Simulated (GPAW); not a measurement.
# Cd(0001): dipole along the normal against field, fitted and tested on a withheld row

System: Cd(0001), 7 Cd in the cell. Cell as run: a = 2.980, b = 2.980, c = 34.861 Å, angles 90.0, 90.0, 60.0°, 7 atoms. From the study “Screening of a field by a 7-layer slab of Cd(0001)”.

Method: GPAW, PAW setups; slab in vacuum, relaxation; induced dipole against applied field (GPAW 26.7.0). Settings shared by all rows: cutoff 400 eV. The in-plane lattice was kept as typed, which isn't the functional's own and leaves some strain; spin-orbit coupling and temperature are left out.

Computed values, one withheld:

| field (V/Å) | dipole along the normal (e·Å) |
| --- | --- |
| -0.2 | -0.1750 |
| -0.1 | -0.0873 |
| -0.05 | -0.0433 |
| 0 | -0.0005 |
| 0.05 | 0.0445 |
| 0.1 | ? |
| 0.2 | 0.1762 |
| 0.3 | 0.2642 |

Q: Choose a law, fit it, and give the withheld dipole along the normal (field = 0.1 V/Å).

**Law.** In a weak field the induced dipole is proportional to the field, so the points should lie on a straight line whose intercept is the permanent dipole. In symbols, p = c0 + c1 F, with dipole along the normal in e·Å.

**Fit.** Least squares on 7 rows: the means are 0.0285714 for F and 0.0255429 for the value; the sums about the means are Sxx = 0.179286 and Sxy = 0.157511. So c1 = Sxy/Sxx = 0.87855 and c0 = 0.0255429 − c1 × 0.0285714 = 4.4143e-4.

| field (V/Å) | computed | fit | computed − fit |
| --- | --- | --- | --- |
| -0.2 | -0.1750 | -0.17527 | 0.00027 |
| -0.1 | -0.0873 | -0.08741 | 0.00011 |
| -0.05 | -0.0433 | -0.04349 | 0.00019 |
| 0 | -0.0005 | 0.00044 | -0.00094 |
| 0.05 | 0.0445 | 0.04437 | 0.00013 |
| 0.2 | 0.1762 | 0.17615 | 0.00005 |
| 0.3 | 0.2642 | 0.26401 | 0.00019 |

The slope, 0.879 e Å²/V, is the response of the cell; times 14.40 eV Å it is a polarisability volume α of 12.7 Å³. Over the cell's area of 7.691 Å², 4πα/A = 20.7 Å, which in a slab model is d (1 − 1/ε).

**Prediction.** At field = 0.1 V/Å the law predicts 0.08830 e·Å. The computed value is 0.0884 e·Å, 0.00010 above the prediction (0.1 % of it). The row lies between fitted rows, so this is an interpolation. The miss is smaller than the rms residual of the fit, 0.00039.

Wall times in the study that this comes from, which may hold more runs than are used here (GPAW, whole script, PBE, Cd, 7 atoms, k-mesh 12×12, cutoff 400 eV): 8 runs, 3.1 to 10 min each, on 1 thread of Intel Xeon 6975P-C (Granite Rapids), shared host.

[Hosts, paths, dates, database ids (printed as entryN), source tags and the programs' standing remarks are cut or masked in the printed files.]
